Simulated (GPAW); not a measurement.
# W chain with two Ti atoms in line: current against bias, fitted and tested on a withheld row

System: W chain with two Ti atoms in line, 16 W and 2 Ti in the cell. Cell as run: a = 9.000, b = 9.000, c = 40.452 Å, angles 90.0, 90.0, 90.0°, 18 atoms. From the study “A W chain with two Ti atoms in line: relaxation, then transmission at several levels”.

Method: GPAW LCAO, PAW setups; relaxation of the junction within the symmetry of its start, lead ends held; GPAW LCAO, PAW setups; Landauer transmission from Green's functions with principal layers (ASE), zero bias (GPAW 26.7.0). Settings shared by all rows: DZP basis, PBE, grid spacing 0.2 Å, smearing width 0.1 eV, energies (-2, 2, 0.025) eV, broadening 0.0001 eV, 1×1×2 SCF mesh, 10 k-points along the leads, period 11.25 Å, temperature 300 K. The leads kept an estimated spacing and the cell its length, so the junction may be under some tension or compression. The geometry comes from the orbital basis, which tends to overbind, and kept the symmetry of the start, so a structure of lower symmetry may lie lower. The run had no spin polarisation, so a magnetic state, which chains and small molecules with open shells often have, wasn't tested. Spin-orbit coupling is left out, which matters for the heavy atoms here. The currents use the zero-bias T(E) throughout, which holds only while the bias is small against the distance to the nearest feature.

Current through one cell, from the zero-bias transmission. not self-consistent under bias; the bias window is split evenly.

Results; the value marked ? is withheld:

| bias (V) | current (μA) |
| --- | --- |
| 0.1 | 20.6 |
| 0.2 | 41.0 |
| 0.5 | ? |
| 1 | 197.2 |
| 1.5 | 301.2 |
| 2 | 429.9 |

Q: Fit the rows given and predict the current at bias = 0.5 V.

**Law.** With a transmission fixed at zero bias and a window split evenly, the current is odd in the bias: the first term is the conductance and the next ones follow the change of the transmission across the window. In symbols, I = c1 V + c3 V³ + c5 V⁵, with current in μA.

**Fit.** Least squares on 5 rows gives c1 = 200.089, c3 = -4.2707 and c5 = 1.9982.

| bias (V) | computed | fit | computed − fit |
| --- | --- | --- | --- |
| 0.1 | 20.6 | 20.00 | 0.60 |
| 0.2 | 41.0 | 39.98 | 1.02 |
| 1 | 197.2 | 197.82 | -0.62 |
| 1.5 | 301.2 | 300.89 | 0.31 |
| 2 | 429.9 | 429.95 | -0.05 |

In this fit the linear term is a conductance of 2.58 G₀ (G₀ = 77.48 μS).

**Prediction.** At bias = 0.5 V the law predicts 99.57 μA. The computed value is 100.9 μA, 1.33 above the prediction (1.3 % of it). The row lies between fitted rows, so this is an interpolation. The miss is 2.2 times the rms residual of the fit, 0.61.

Cost of the run (GPAW, transmission, PBE, LCAO, TiW8, 18 atoms, k-mesh 1×1×2, basis dzp, transverse mesh 1×1): 4.7 min of wall time on 1 thread of Intel Xeon Platinum 8488C (Sapphire Rapids), shared host.

[Hosts, paths, dates, database ids (printed as entryN), source tags and the programs' standing remarks are cut or masked in the printed files.]
